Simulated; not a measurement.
# Simulated STM of Pt(110)-(1x2) missing row, part 3 of 3

Aim: Tersoff-Hamann images and vacuum spectra of Pt(110)-(1x2) missing row.

Plane-wave DFT, PBE-D3(BJ), built-in PAW (the session's first sound run).

So far, work function, upper face (eV): step 2 (relaxation) 5.35; step 3 (band densities for the images) 5.33.

### 4. The same run with other settings

Level of this step: plane-wave DFT, PBE-D3(BJ), built-in PAW; Tersoff-Hamann images.

A run with a changed input: it repeats the earlier run that gave the images with kpoints.mp_grid.grid from [8, 22, 1] to [2, 6, 1]; its output block differs too.

input.yaml

```yaml
crystal:
  lattice:
    - [7.84, 0.0, 0.0]
    - [0.0, 2.7718585823, 0.0]
    - [0.0, 0.0, 22.5437171645]
  atoms:
    - { symbol: Pt, position: [0.0, 0.0, 0.3770451846] }
    - { symbol: Pt, position: [0.5, 0.0, 0.3770451846] }
    - { symbol: Pt, position: [0.25, 0.5, 0.4385225923] }
    - { symbol: Pt, position: [0.75, 0.5, 0.4385225923] }
    - { symbol: Pt, position: [0.0, 0.0, 0.4975416715] }
    - { symbol: Pt, position: [0.5, 0.0, 0.5066161888] }
    - { symbol: Pt, position: [0.2570088238, 0.5, 0.5653993493] }
    - { symbol: Pt, position: [0.7429911762, 0.5, 0.5653993493] }
    - { symbol: Pt, position: [0.0, 0.0, 0.6160446868] }
kpoints:
  mp_grid: { grid: [2, 6, 1] }
hamiltonian:
  xc: pbe
  dispersion: d3bj
scf:
  occupations: { method: fermi_dirac, width: 0.05 }
  convergence: { dr2_threshold: 1.0e-09 }
  n_extra_bands: 20
efield:
  axis: 3
  dipole_correction: true
  ramp_position: 0.97
  ramp_width: 0.06
output:
  band_densities: [{ e_range: [-0.5, 0] }, { e_range: [0, 0.5] }]
  write_potential: true
  write_density: true
  volumetric_format: npy
```

Run with:

```
$ dft run input.yaml --threads 4 --pin off --max-ram 6144MiB --backend cpu --events-out ev --progress --plain --runs-dir out
```

Numbers of over 12 decimals in the logs are rounded to 6 here.

What it wrote:

```text
[...]
Crystal: 9 atoms, lattice volume = 489.906 Å³
Basis set: ecut = 420 eV, 9561 PW (Γ)
Bands: 101, of which v1, the nominal top of the filled ones, is band 81 counted from 1 (80 counted from 0)
Symmetry: 4 space group operations
[...]
k-points: 8 of 12
[...]
SCF iter   1: F=—  HF=-112706.742978 eV  |F-HF|=—  |Δ(HF+E_count)|=         —  Δρ=7.03e-3  dr2=7.26e-1  ethr=1.77e-3  p=-0.017 e·Å  D=-6.41e-3 V/Å  ΔV_dip=0.14 eV  dr2_dipole=8.90e-2  V_vac-E_F(+/−)=5.24/5.10 eV  ⟨swp⟩=7.8  Hψ=3360  notcnv=0  defer=46
[...]
SCF iter  14: F=-112706.722339 eV  HF=-112706.722339 eV  |F-HF|=1.46e-11  |Δ(HF+E_count)|=   6.08e-9  Δρ=2.18e-7  dr2=9.17e-10  ethr=1.00e-12  p=-0.011 e·Å  D=-4.13e-3 V/Å  ΔV_dip=0.09 eV  dr2_dipole=2.03e-10  V_vac-E_F(+/−)=5.34/5.25 eV  ⟨swp⟩=17.6  Hψ=3493  notcnv=0
SCF 1 converged in 14 iterations: F = -112706.722339 eV  dr2 = 9.17e-10
[...]
SCF converged after 14 iterations
Free energy (F): -112706.722339 eV
[...]
Internal energy: -112706.598252 eV  (E = F + TS)
E sigma→0 (E₀):  -112706.660295 eV
Entropy (-TS):   -0.124086 eV (-13.787 meV/atom)
Fermi energy:    2.586708 eV
Dipole field:    D = -0.004147 V/Å  (p = -0.011227 e·Å, saw-weighted, corrected)
Work function:   Φ+ = 5.3389 eV   Φ− = 5.2454 eV
[...]
--- Band table (eV; the first three rows and the last of 8) ---
  k-point 0: bands = [... 77 lower, 2.1057, 2.2326, 2.3475, 2.4618, 2.5394, 2.6308, 2.7019, 2.8614, ... 16 higher]
  k-point 1: bands = [... 77 lower, 1.9158, 2.0387, 2.0394, 2.2294, 2.4678, 2.5343, 2.5951, 2.9595, ... 16 higher]
  k-point 2: bands = [... 77 lower, 2.0913, 2.2937, 2.3186, 2.4811, 2.7300, 2.8623, 3.2928, 3.6749, ... 16 higher]
  k-point 7: bands = [... 77 lower, 2.7653, 2.9166, 2.9765, 3.0192, 4.6414, 4.7411, 4.8497, 4.8853, ... 16 higher]
--- Band densities, each state counted as filled ---
  window                                       electrons  max residual (eV)  cut levels
  e_range: [-0.5, 0]                            7.666667             3.6e-6           0
  e_range: [0, 0.5]                             6.333333             2.0e-5           0
```

The job ended after 9.9 s (4 threads of Intel Xeon Platinum 8488C (Sapphire Rapids), shared host; peak memory 1.4 GiB; 37 s of CPU time).

| quantity | this run | earlier run | difference |
| --- | --- | --- | --- |
| work function, upper face (eV) | 5.339 | 5.329 | 0.010 |
| work function, lower face (eV) | 5.245 | 5.252 | -0.0065 |
| dipole along the normal (e·Å) | -0.01123 | -0.009218 | -0.0020 |
| decay constant at -0.5 V (Å⁻¹) | 1.304 | 1.301 | 0.0028 |
| corrugation at -0.5 V, setpoint from 3 Å (Å) | 1.857 | 1.725 | 0.13 |
| decay constant at +0.5 V (Å⁻¹) | 1.184 | 1.202 | -0.018 |
| corrugation at +0.5 V, setpoint from 3 Å (Å) | 1.501 | 1.925 | -0.42 |

What moves beyond 0.01 in its unit (for the dipole 0.5 % and 5e-5 e·Å, for corrugations under 0.1 Å a tenth of their size): corrugation at +0.5 V, setpoint from 3 Å (-0.424 Å), dipole along the normal (-0.00201 e·Å), corrugation at -0.5 V, setpoint from 3 Å (+0.133 Å), decay constant at +0.5 V (-0.018 Å⁻¹) and work function, upper face (+0.0102 eV).

The change shows in the results, which are not taken further.

### 5. Varying the input

An input spoilt on purpose, to show how the run answers: it repeats the earlier run that gave the images with efield.amplitude to 0 and efield.dipole_correction from true to false, and scf.max_iter set to 50; its output block differs too.

input.yaml, as its differences from that of step 4:

```diff
@@ -16,3 +16,3 @@
 kpoints:
-  mp_grid: { grid: [2, 6, 1] }
+  mp_grid: { grid: [8, 22, 1] }
 hamiltonian:
@@ -24,7 +24,9 @@
   n_extra_bands: 20
+  max_iter: 50
 efield:
   axis: 3
-  dipole_correction: true
+  dipole_correction: false
   ramp_position: 0.97
   ramp_width: 0.06
+  amplitude: 0
 output:
```

What it wrote:

```text
Error: invalid value for `efield.amplitude`: is zero with dipole_correction: false — the section would apply nothing; set a non-zero amplitude, enable dipole_correction, or remove the block
```

The job ended after 0.03 s (4 threads; peak memory 0.042 GiB).

The program refused the input before any cycle.

The program's message: “Error: invalid value for `efield.amplitude`: is zero with dipole_correction: false — the section would apply nothing; set a non-zero amplitude, enable dipole_correction, or remove the block”

The fault put into the input: a field block that applies nothing.

### 6. Outcome

```
work function                                                       : 5.33 eV
filled states, sample bias -0.1 V, setpoint the mean density at 5 Å : corrugation 1.6 Å, highest over Pt
filled states, sample bias -0.5 V, setpoint the mean density at 3 Å : corrugation 1.7 Å, highest over Pt
filled states, sample bias -0.5 V, setpoint the mean density at 5 Å : corrugation 1.4 Å, highest over Pt
filled states, sample bias -1 V, setpoint the mean density at 3 Å   : corrugation 1.5 Å, highest over Pt
filled states, sample bias -1 V, setpoint the mean density at 5 Å   : corrugation 1.1 Å, highest over Pt
empty states, sample bias +0.1 V, setpoint the mean density at 5 Å  : corrugation 1.6 Å, highest over Pt
empty states, sample bias +0.5 V, setpoint the mean density at 3 Å  : corrugation 1.9 Å, highest over Pt
empty states, sample bias +0.5 V, setpoint the mean density at 5 Å  : corrugation 1.1 Å, highest over Pt
empty states, sample bias +1 V, setpoint the mean density at 3 Å    : corrugation 1.6 Å, highest over Pt
empty states, sample bias +1 V, setpoint the mean density at 5 Å    : corrugation 0.98 Å, highest over Pt
```

The bright spots lie over Pt in the filled states and over Pt in the empty states, with corrugations from 0.98 to 1.9 Å. Between 3 and 5 Å the density falls as exp(−2κz) with κ from 1.19 to 1.31 Å⁻¹, so the current drops by a factor of 11 to 14 per ångström. Windows of 0.1 eV or less hold few states of the mesh, so their images are sensitive to sampling. The Tersoff-Hamann model takes an s-wave tip and leaves out forces between tip and sample. The in-plane cell was held at the value typed in, not relaxed. Spin-orbit coupling is left out, which matters for the bands of elements this heavy.

[Logs are printed without paths, hosts, clocks, repeated set-up lines and the standing remarks that a program may print on its own settings, such as how far it seeks lower states.]

[Hosts, paths, dates, database ids (printed as entryN), source tags and the programs' standing remarks are cut or masked in the printed files.]
